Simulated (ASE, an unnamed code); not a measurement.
**Molecular dynamics of MgS(100) slab (72 atoms)**

How do the atoms of MgS(100) slab (72 atoms) move, and what local order do they keep?

Main program and level: unnamed code; Kohn-Sham DFT, LDA, PAW (set soft_2), plane waves.

## (1) The structure

The cell holds 72 atoms: 36 Mg and 36 S. Cell: a = 11.031 Å, b = 11.031 Å, c = 21.800 Å, α = 90.0°, β = 90.0°, γ = 90.0°. It derives from MgS (rock-salt). Rock-salt MgS (a = 5.2 Å), (100) slab of 4 repeat layers, 3 x 3 surface cells, 14 Å of vacuum; not relaxed, displaced by a Gaussian of 0.02 Å. Vacuum lies along c.

Limits known from the start: Only the Γ point is sampled, in a cell whose shortest periodic width is 11 Å.

## (2) Single point at the start

The forces at the start show how far the geometry lies from a minimum of this functional.

input.yaml

```yaml
crystal:
  lattice:
    - [11.03087, 0.0, 0.0]
    - [0.0, 11.03087, 0.0]
    - [0.0, 0.0, 21.8]
  atoms:
    - { symbol: Mg, position: [0.00245, 0.99902, 0.31998] }
    - { symbol: S, position: [0.16862, 0.16445, 0.32127] }
    - { symbol: Mg, position: [0.16958, 0.1691, 0.44147] }
    - { symbol: S, position: [0.00094, 0.33498, 0.44176] }
    - { symbol: Mg, position: [0.00233, 0.00043, 0.55887] }
    - { symbol: S, position: [0.17144, 0.1647, 0.56179] }
    - { symbol: Mg, position: [0.1691, 0.16654, 0.68074] }
    - { symbol: S, position: [0.00267, 0.33243, 0.67981] }
    - { symbol: Mg, position: [0.00181, 0.33277, 0.31898] }
    - { symbol: S, position: [0.16814, 0.49742, 0.32058] }
    - { symbol: Mg, position: [0.16549, 0.50179, 0.44043] }
    - { symbol: S, position: [0.00395, 0.66326, 0.44067] }
    - { symbol: Mg, position: [0.00294, 0.33596, 0.56045] }
    - { symbol: S, position: [0.16781, 0.49884, 0.55852] }
    - { symbol: Mg, position: [0.16835, 0.50058, 0.67968] }
    - { symbol: S, position: [0.00564, 0.66623, 0.67925] }
    - { symbol: Mg, position: [0.00246, 0.66736, 0.32119] }
    - { symbol: S, position: [0.16746, 0.83358, 0.31909] }
    - { symbol: Mg, position: [0.16871, 0.83125, 0.44008] }
    - { symbol: S, position: [0.0008, 0.99861, 0.44005] }
    - { symbol: Mg, position: [0.0024, 0.66498, 0.55914] }
    - { symbol: S, position: [0.17022, 0.83466, 0.56006] }
    - { symbol: Mg, position: [0.16684, 0.83239, 0.67931] }
    - { symbol: S, position: [0.0031, 0.99899, 0.67839] }
    - { symbol: Mg, position: [0.33243, 0.99964, 0.322] }
    - { symbol: S, position: [0.50377, 0.1626, 0.32057] }
    - { symbol: Mg, position: [0.50478, 0.16582, 0.43944] }
    - { symbol: S, position: [0.33983, 0.33314, 0.43827] }
    - { symbol: Mg, position: [0.33351, 0.00049, 0.55961] }
    - { symbol: S, position: [0.49954, 0.1652, 0.55971] }
    - { symbol: Mg, position: [0.50163, 0.16639, 0.68114] }
    - { symbol: S, position: [0.33418, 0.33367, 0.67904] }
    - { symbol: Mg, position: [0.33432, 0.33018, 0.32056] }
    - { symbol: S, position: [0.50225, 0.49579, 0.32216] }
    - { symbol: Mg, position: [0.5005, 0.50044, 0.44054] }
    - { symbol: S, position: [0.33518, 0.66592, 0.43974] }
    - { symbol: Mg, position: [0.33721, 0.33524, 0.55985] }
    - { symbol: S, position: [0.5022, 0.49789, 0.5601] }
    - { symbol: Mg, position: [0.50052, 0.49962, 0.67791] }
    - { symbol: S, position: [0.33431, 0.66593, 0.67798] }
    - { symbol: Mg, position: [0.33346, 0.66678, 0.32071] }
    - { symbol: S, position: [0.50008, 0.83398, 0.32187] }
    - { symbol: Mg, position: [0.50354, 0.83631, 0.44021] }
    - { symbol: S, position: [0.33714, 0.99958, 0.44269] }
    - { symbol: Mg, position: [0.33588, 0.6648, 0.55896] }
    - { symbol: S, position: [0.50447, 0.83381, 0.5611] }
    - { symbol: Mg, position: [0.50344, 0.83287, 0.67887] }
    - { symbol: S, position: [0.33769, 0.99785, 0.67793] }
    - { symbol: Mg, position: [0.66634, 0.00199, 0.32123] }
    - { symbol: S, position: [0.83168, 0.16288, 0.32321] }
    - { symbol: Mg, position: [0.83547, 0.1674, 0.44173] }
    - { symbol: S, position: [0.66569, 0.33261, 0.43953] }
    - { symbol: Mg, position: [0.66737, 0.99989, 0.55984] }
    - { symbol: S, position: [0.8371, 0.16632, 0.55938] }
    - { symbol: Mg, position: [0.83724, 0.16678, 0.67955] }
    - { symbol: S, position: [0.67043, 0.3333, 0.67853] }
    - { symbol: Mg, position: [0.6688, 0.32931, 0.32166] }
    - { symbol: S, position: [0.83223, 0.49923, 0.32129] }
    - { symbol: Mg, position: [0.83406, 0.49847, 0.43958] }
    - { symbol: S, position: [0.66577, 0.66565, 0.43904] }
    - { symbol: Mg, position: [0.66782, 0.33384, 0.55936] }
    - { symbol: S, position: [0.83582, 0.49969, 0.55946] }
    - { symbol: Mg, position: [0.83797, 0.49717, 0.6785] }
    - { symbol: S, position: [0.66508, 0.66824, 0.67714] }
    - { symbol: Mg, position: [0.66477, 0.67077, 0.32164] }
    - { symbol: S, position: [0.83318, 0.83014, 0.32117] }
    - { symbol: Mg, position: [0.83605, 0.83328, 0.43992] }
    - { symbol: S, position: [0.66747, 0.0014, 0.43988] }
    - { symbol: Mg, position: [0.66654, 0.67126, 0.55961] }
    - { symbol: S, position: [0.83288, 0.83252, 0.55981] }
    - { symbol: Mg, position: [0.83589, 0.83316, 0.67842] }
    - { symbol: S, position: [0.67045, 0.99737, 0.67906] }
kpoints:
  mp_grid: { grid: [1, 1, 1] }
hamiltonian:
  xc: lda
scf:
  occupations: { method: fermi_dirac, width: 0.05 }
output:
  forces: true
```

The run is started by

```console
$ dft run input.yaml --threads 4 --pin off --max-ram 8192MiB --backend cpu --events-out ev --progress --plain --runs-dir out
```

What it wrote:

```text
Engine: dft, aarch64-unknown-linux-gnu
Pseudopotentials: kind: paw
Pseudopotential: Mg, paw, valence charge 10, recommended cutoff 420 eV (normal), Mg.paw
Pseudopotential: S, paw, valence charge 6, recommended cutoff 420 eV (normal), S.paw
[... 3 lines on functional and potentials left out ...]
Crystal: 72 atoms, lattice volume = 2652.626 Å³
Basis set: ecut = 420 eV, 51813 PW (Γ)
Bands: 360, of which v1, the nominal top of the filled ones, is band 288 counted from 1 (287 counted from 0)
Symmetry: 1 space group operations
Space group: P1 (ITA 1), of the structure as read, at distance tolerance 1.4e-4 Å
k-points: 1
[... 7 lines on functional and potentials left out ...]
Initial density: superposition of atomic densities (neutral atoms: chi_scale 0, normalization atom), corrected by the library's trained network
Initial wavefunctions: pseudopotential atomic-orbital guess
Functional: x = slater, c = lda
SCF iter   1: F=—  HF=-99856.469613 eV  |F-HF|=—  |Δ(HF+E_count)|=         —  Δρ=4.33e-3  dr2=2.17e-1  ethr=1.77e-3  ⟨swp⟩=7.0  Hψ=1426  notcnv=0  defer=42
preconditioner: auto → Resta (q_TF=auto, 2.115 Å⁻¹)  ε∞=2.7  [insulator: Δε(μ)=2.660 eV  Ē_g=9.307 eV  σ=0.050 eV  W_gap=1.00  n_scr=418 (ndim 8)  ℏωp=12.2 eV  f_vac=0.476  D(μ)=0.00/eV (n_scr^D=0)  ε∞_Penn≈2.7  vacuum switching on, ρ_ref=6.3e-3 e/Å³]
SCF iter   2: F=—  HF=-99856.305959 eV  |F-HF|=—  |Δ(HF+E_count)|=   1.64e-1  Δρ=1.79e-3  dr2=5.35e-2  ethr=3.77e-5  ⟨swp⟩=2.0  Hψ=709  notcnv=0  defer=65
SCF iter   3: F=—  HF=-99856.286928 eV  |F-HF|=—  |Δ(HF+E_count)|=   1.90e-2  Δρ=4.16e-4  dr2=3.61e-3  ethr=9.28e-6  ⟨swp⟩=2.0  Hψ=536  notcnv=0  defer=38
automatic band count: iteration 3 solves 333 bands in place of 360: the levels show a gap, and the empty bands left out lie too high to hold charge; the band table lists the bands solved (type scf.n_extra_bands for more)
SCF iter   4: F=—  HF=-99856.286239 eV  |F-HF|=—  |Δ(HF+E_count)|=   6.89e-4  Δρ=7.34e-5  dr2=3.76e-4  ethr=6.27e-7  ⟨swp⟩=2.0  Hψ=424  notcnv=0  defer=38
SCF iter   5: F=—  HF=-99856.286186 eV  |F-HF|=—  |Δ(HF+E_count)|=   5.32e-5  Δρ=2.20e-5  dr2=2.85e-5  ethr=6.53e-8  ⟨swp⟩=2.0  Hψ=438  notcnv=0  defer=38
SCF iter   6: F=—  HF=-99856.285253 eV  |F-HF|=—  |Δ(HF+E_count)|=   9.33e-4  Δρ=9.61e-6  dr2=4.40e-6  ethr=4.95e-9  ⟨swp⟩=2.0  Hψ=403  notcnv=0  defer=38
SCF iter   7: F=—  HF=-99856.285254 eV  |F-HF|=—  |Δ(HF+E_count)|=   6.73e-7  Δρ=1.80e-6  dr2=2.38e-7  ethr=7.65e-10  ⟨swp⟩=2.0  Hψ=438  notcnv=0  defer=38
SCF iter   8: F=-99856.285254 eV  HF=-99856.285254 eV  |F-HF|=6.62e-9  |Δ(HF+E_count)|=   2.46e-8  Δρ=6.94e-7  dr2=2.36e-8  ethr=1.74e-11  ⟨swp⟩=4.0  Hψ=1057  notcnv=0
SCF 1 converged in 8 iterations: F = -99856.285254 eV  dr2 = 2.36e-8
  greatest PAW one-centre occupation: 1.000 electrons in one spin orbital (limit 2), on the Mg atom at site 28 (counted from 0), in its partial waves of l = 0
SCF converged after 8 iterations
Free energy (F): -99856.285254 eV
Harris-Foulkes:  -99856.285254 eV  (|F-HF|=6.62e-9)
Internal energy: -99856.285254 eV  (E = F + TS)
E sigma→0 (E₀):  -99856.285254 eV
Fermi energy:    1.703862 eV
--- Per-component energies (eV) ---
  E_band       = -15349.248690
  E_kinetic    = 6660.525828
  E_local      = -315330.399434  (includes V_loc(G=0)·N_el)
  E_nonlocal   = 4506.247279
  E_hartree    = 147312.829799
  E_xc         = -4537.136435
  E_vxc        = -4552.150482  (∫ρ·V_xc dr)
  E_paw        = -30257.217062  (= ΣΔE_a)
  E_vpaw       = -1259.153487  (= ΣTr[D̂ρ^β])
  E_aug_tail   = 0.000060  (compensation charges beyond the density's cutoff)
  E_ewald      = 91777.932344
  E_core_change = 10.932368  (= ΣΔE_core)
  E_smearing   = -0.000000  (= −TS)
  E_closure    = -0.000000  (closes the sum)
  Σ components = -99856.285254   (vs F -99856.285254, Δ=0.00e0)
--- Forces (eV/Å), atoms counted from 1 ---
  atom   1  Mg    -0.13640206    -0.01471291     0.81852636
  atom   2  S     -0.08446226     0.08425803    -0.27402876
  atom   3  Mg     0.01573440    -0.04339019    -0.01891921
  atom   4  S      0.09323742    -0.19296825    -0.19144692
  atom   5  Mg     0.02629768    -0.03001586     0.10759757
  atom   6  S     -0.20049154     0.22648114    -0.17219880
  atom   7  Mg     0.06607443    -0.08457471    -0.83212310
  atom   8  S      0.00788585     0.03475737     0.30562617
  atom   9  Mg    -0.12079283     0.05110000     0.90437163
  atom  10  S     -0.05448705     0.10096018    -0.29926140
  atom  11  Mg     0.21128109    -0.19451487    -0.14447551
  atom  12  S     -0.17735586     0.26254392    -0.07785589
  atom  13  Mg    -0.01714550    -0.17987789     0.02602238
  atom  14  S      0.11328291     0.03130483     0.12521282
[...]
atom  71  Mg    -0.04214848    -0.03722751    -0.69406652
  atom  72  S      0.01673629     0.23948440     0.34943291
  max |Σ_I F_I| component: 5.81e-4 eV/Å
```

Elapsed: 15 s, on 4 threads of Arm Neoverse V2, shared host; peak memory 2.5 GiB.

Numbers from this run:

| Quantity | Value |
| --- | --- |
| free energy | -99856.2853 eV |
| free energy per atom | -1386.8929 eV/atom |
| SCF cycles | 8 |
| r.m.s. force component | 0.2628 eV/Å |
| longest force | 0.9179 eV/Å |
| Fermi energy | 1.704 eV |

The r.m.s. force component of 0.26 eV/Å sets the starting point.

Neighbours are counted within 3.02 Å (Mg-S).

Length of the force by element and coordination:

```csv
element,coordination,atoms,mean length of the force (eV/Å),spread,least,most
Mg,all,36,0.454,0.311,0.0499,0.918
Mg,5,18,0.758,0.0761,0.631,0.918
Mg,6,18,0.15,0.0582,0.0499,0.322
S,all,36,0.314,0.113,0.105,0.558
S,5,18,0.383,0.0892,0.195,0.558
S,6,18,0.245,0.0905,0.105,0.403
```

## (3) Dynamics started at 300 K

Without a thermostat the total energy must stay constant, which tests forces and time step. The time step is 2.0 fs.

input.yaml, as its differences from that of step 2:

```diff
@@ -15 +15,8 @@
   forces: true
+md:
+  timestep: 2.0
+  n_steps: 162
+  ensemble: nve
+  temperature: 300
+  initial_velocities: maxwell_boltzmann
+  seed: 6010
```

What it wrote:

```text
Warning: md: disabling space-group detection — thermal motion breaks the input geometry's symmetry, so no spatial operation reduces the k-mesh or symmetrises the density; time reversal is kept, so that k and −k are solved as one point where they differ and the mesh holds both, and exact exchange and, on two spinor components, a DFT+U term hold to it where the run has them: [...]
[...]
Crystal: 72 atoms, lattice volume = 2652.626 Å³
Basis set: ecut = 420 eV, 51813 PW (Γ)
Bands: 360, of which v1, the nominal top of the filled ones, is band 288 counted from 1 (287 counted from 0)
Symmetry: 1 space group operations
k-points: 1
[...]
SCF iter   1: F=—  HF=-99856.469609 eV  |F-HF|=—  |Δ(HF+E_count)|=         —  Δρ=4.33e-3  dr2=2.17e-1  ethr=1.77e-3  ⟨swp⟩=7.0  Hψ=1426  notcnv=0  defer=42
[...]
SCF iter   8: F=-99856.285254 eV  HF=-99856.285254 eV  |F-HF|=7.03e-9  |Δ(HF+E_count)|=   2.65e-8  Δρ=6.95e-7  dr2=2.38e-8  ethr=1.25e-11  ⟨swp⟩=4.0  Hψ=1083  notcnv=0
SCF 1 converged in 8 iterations: F = -99856.285254 eV  dr2 = 2.38e-8
[...]
md step     0: t =     0.00 fs  T =   300.0 K  F+E_penalty+E_count = -99856.28525376 eV  E_kin = 2.753238 eV  conserved = -99853.53201578 eV  (8 SCF iters)
[... from here on, the SCF cycles and remarks between the steps are left out ...]
md step     1: t =     2.00 fs  T =   300.6 K  F+E_penalty+E_count = -99856.29073251 eV  E_kin = 2.758732 eV  conserved = -99853.53200014 eV  (7 SCF iters)
md step     2: t =     4.00 fs  T =   299.6 K  F+E_penalty+E_count = -99856.28140435 eV  E_kin = 2.749446 eV  conserved = -99853.53195813 eV  (7 SCF iters)
md step     3: t =     6.00 fs  T =   297.0 K  F+E_penalty+E_count = -99856.25802288 eV  E_kin = 2.726132 eV  conserved = -99853.53189071 eV  (7 SCF iters)
md step     4: t =     8.00 fs  T =   293.1 K  F+E_penalty+E_count = -99856.22176753 eV  E_kin = 2.689967 eV  conserved = -99853.53180090 eV  (7 SCF iters)
md step     5: t =    10.00 fs  T =   287.9 K  F+E_penalty+E_count = -99856.17419444 eV  E_kin = 2.642503 eV  conserved = -99853.53169140 eV  (2 SCF iters)
md step     6: t =    12.00 fs  T =   281.7 K  F+E_penalty+E_count = -99856.11717359 eV  E_kin = 2.585605 eV  conserved = -99853.53156821 eV  (3 SCF iters)
md step     7: t =    14.00 fs  T =   274.7 K  F+E_penalty+E_count = -99856.05281430 eV  E_kin = 2.521377 eV  conserved = -99853.53143777 eV  (2 SCF iters)
md step     8: t =    16.00 fs  T =   267.2 K  F+E_penalty+E_count = -99855.98338311 eV  E_kin = 2.452080 eV  conserved = -99853.53130355 eV  (3 SCF iters)
md step     9: t =    18.00 fs  T =   259.3 K  F+E_penalty+E_count = -99855.91121493 eV  E_kin = 2.380045 eV  conserved = -99853.53116975 eV  (2 SCF iters)
md step    10: t =    20.00 fs  T =   251.4 K  F+E_penalty+E_count = -99855.83862438 eV  E_kin = 2.307582 eV  conserved = -99853.53104224 eV  (7 SCF iters)
md step    11: t =    22.00 fs  T =   243.7 K  F+E_penalty+E_count = -99855.76782373 eV  E_kin = 2.236898 eV  conserved = -99853.53092553 eV  (2 SCF iters)
md step    12: t =    24.00 fs  T =   236.5 K  F+E_penalty+E_count = -99855.70085232 eV  E_kin = 2.170029 eV  conserved = -99853.53082381 eV  (3 SCF iters)
md step    13: t =    26.00 fs  T =   229.8 K  F+E_penalty+E_count = -99855.63952389 eV  E_kin = 2.108784 eV  conserved = -99853.53073945 eV  (2 SCF iters)
md step    14: t =    28.00 fs  T =   223.9 K  F+E_penalty+E_count = -99855.58539568 eV  E_kin = 2.054724 eV  conserved = -99853.53067184 eV  (3 SCF iters)
md step    15: t =    30.00 fs  T =   218.9 K  F+E_penalty+E_count = -99855.53975577 eV  E_kin = 2.009135 eV  conserved = -99853.53062122 eV  (2 SCF iters)
md step    16: t =    32.00 fs  T =   215.0 K  F+E_penalty+E_count = -99855.50362402 eV  E_kin = 1.973038 eV  conserved = -99853.53058649 eV  (3 SCF iters)
md step    17: t =    34.00 fs  T =   212.2 K  F+E_penalty+E_count = -99855.47775985 eV  E_kin = 1.947193 eV  conserved = -99853.53056709 eV  (2 SCF iters)
md step    18: t =    36.00 fs  T =   210.5 K  F+E_penalty+E_count = -99855.46266926 eV  E_kin = 1.932106 eV  conserved = -99853.53056325 eV  (3 SCF iters)
md step    19: t =    38.00 fs  T =   210.1 K  F+E_penalty+E_count = -99855.45860551 eV  E_kin = 1.928032 eV  conserved = -99853.53057368 eV  (2 SCF iters)
md step    20: t =    40.00 fs  T =   210.8 K  F+E_penalty+E_count = -99855.46556073 eV  E_kin = 1.934962 eV  conserved = -99853.53059913 eV  (7 SCF iters)
md step    21: t =    42.00 fs  T =   212.8 K  F+E_penalty+E_count = -99855.48324575 eV  E_kin = 1.952603 eV  conserved = -99853.53064271 eV  (3 SCF iters)
md step    22: t =    44.00 fs  T =   215.8 K  F+E_penalty+E_count = -99855.51106277 eV  E_kin = 1.980356 eV  conserved = -99853.53070638 eV  (3 SCF iters)
md step    23: t =    46.00 fs  T =   219.8 K  F+E_penalty+E_count = -99855.54807438 eV  E_kin = 2.017282 eV  conserved = -99853.53079203 eV  (3 SCF iters)
[...]
md step   155: t =   310.00 fs  T =   270.8 K  F+E_penalty+E_count = -99856.01717429 eV  E_kin = 2.485625 eV  conserved = -99853.53154936 eV  (2 SCF iters)
md step   156: t =   312.00 fs  T =   263.7 K  F+E_penalty+E_count = -99855.95182183 eV  E_kin = 2.420426 eV  conserved = -99853.53139623 eV  (3 SCF iters)
md step   157: t =   314.00 fs  T =   256.3 K  F+E_penalty+E_count = -99855.88346387 eV  E_kin = 2.352221 eV  conserved = -99853.53124280 eV  (2 SCF iters)
md step   158: t =   316.00 fs  T =   248.8 K  F+E_penalty+E_count = -99855.81462364 eV  E_kin = 2.283528 eV  conserved = -99853.53109613 eV  (3 SCF iters)
md step   159: t =   318.00 fs  T =   241.5 K  F+E_penalty+E_count = -99855.74772104 eV  E_kin = 2.216758 eV  conserved = -99853.53096259 eV  (2 SCF iters)
md step   160: t =   320.00 fs  T =   234.7 K  F+E_penalty+E_count = -99855.68496489 eV  E_kin = 2.154116 eV  conserved = -99853.53084862 eV  (6 SCF iters)
md step   161: t =   322.00 fs  T =   228.6 K  F+E_penalty+E_count = -99855.62827092 eV  E_kin = 2.097514 eV  conserved = -99853.53075649 eV  (3 SCF iters)
md step   162: t =   324.00 fs  T =   223.2 K  F+E_penalty+E_count = -99855.57919926 eV  E_kin = 2.048511 eV  conserved = -99853.53068780 eV  (7 SCF iters)
SCF converged after 7 iterations
Free energy (F): -99855.579199 eV
[...]
Internal energy: -99855.579199 eV  (E = F + TS)
E sigma→0 (E₀):  -99855.579199 eV
Fermi energy:    1.647652 eV
[...]
--- Forces (eV/Å), atoms counted from 1 ---
  atom   1  Mg     0.06028397    -0.04905089     0.39029171
  atom   2  S     -0.20231029    -0.08314348     0.24128403
  atom   3  Mg     0.01715277     0.37720199    -0.13605844
  atom   4  S     -0.02184991    -0.16322430     0.19361516
  atom   5  Mg     0.34732374     0.05010191    -0.36864477
  atom   6  S      0.04974657    -0.25807729    -0.60305616
  atom   7  Mg    -0.22132267     0.40539520    -0.28141504
  atom   8  S     -0.17504817     0.20785895    -0.15471030
  atom   9  Mg    -0.34827315    -0.52348001     0.20658454
  atom  10  S      0.69417940     0.09663706     0.09647103
  atom  11  Mg     0.16064764    -0.07112248    -0.12100192
  atom  12  S     -0.53435566     0.16681942    -0.01427669
  atom  13  Mg    -0.31551725    -0.28130388     0.70888437
  atom  14  S      0.25520030     0.30330109    -0.16951699
[...]
atom  71  Mg    -0.14066660    -0.32343375     0.18628361
  atom  72  S     -0.06302780     0.13153036     0.04489988
  max |Σ_I F_I| component: 4.53e-4 eV/Å
--- MD trajectory: 162 steps, t = 0.0 → 324.0 fs ---
  final state: T = 223.2 K   F+E_penalty+E_count = -99855.57919926 eV   E_kin = 2.048511 eV
  conserved energy: peak-to-peak 3.393e-3 eV (4.712e-5 eV/atom) over 324.0 fs
```

It took 25 min on 4 threads; peak memory 2.7 GiB; 1.6 h of CPU time.

The program notes that it switched symmetry off.

The trajectory, sampled:

```csv
time (fs),T (K),potential (meV/atom),conserved (meV/atom)
0.0,300,0.0,0.00
22.0,244,7.2,0.02
44.0,216,10.8,0.02
64.0,266,4.3,0.00
86.0,203,12.4,0.02
108.0,253,6.0,0.01
130.0,303,-0.4,0.00
152.0,224,9.7,0.02
172.0,217,10.6,0.01
194.0,247,6.8,0.02
216.0,289,1.4,0.00
238.0,186,14.5,0.02
260.0,202,12.5,0.01
280.0,255,5.7,0.01
302.0,291,1.2,0.00
324.0,223,9.8,0.02
```

Mean square displacement from the first frame to the last: Mg 0.029 Å², S 0.013 Å².

Mean square displacement against time lag:

```csv
time lag (fs),Mg (Å²),S (Å²)
2.0,1.1e-4,6.9e-5
8.0,0.00170,0.00109
14.0,0.00509,0.00328
22.0,0.0120,0.00772
34.0,0.0256,0.0167
42.0,0.0353,0.0233
48.0,0.0423,0.0281
54.0,0.0485,0.0327
62.0,0.0554,0.0379
68.0,0.0592,0.0411
74.0,0.0619,0.0435
88.0,0.0637,0.0461
94.0,0.0630,0.0461
102.0,0.0609,0.0455
108.0,0.0587,0.0447
114.0,0.0562,0.0438
122.0,0.0525,0.0424
128.0,0.0495,0.0414
142.0,0.0424,0.0393
148.0,0.0396,0.0385
154.0,0.0371,0.0378
162.0,0.0346,0.0370
```

Over the second half of 324 fs the temperature averages 241 K with swings of 36 K r.m.s. The conserved energy stays within 0.047 meV/atom, peak to peak. From first frame to last Mg has the largest mean square displacement, 0.029 Å² at the end; the farthest move is 0.30 Å. The mean temperature of 241 K lies well off the 300 K of the input: without a thermostat, part of the starting kinetic energy flows into potential energy (about half from a start near a minimum). Over this window the atoms only vibrate about their places. The run spans 0.32 ps, too short for its means to be equilibrium values.

(Continued in part 2 of 2.)

[Logs are printed without paths, hosts, clocks, repeated set-up lines and the standing remarks that a program may print on its own settings, such as how far it seeks lower states.]

[Hosts, paths, dates, database ids (printed as entryN), source tags and the programs' standing remarks are cut or masked in the printed files.]
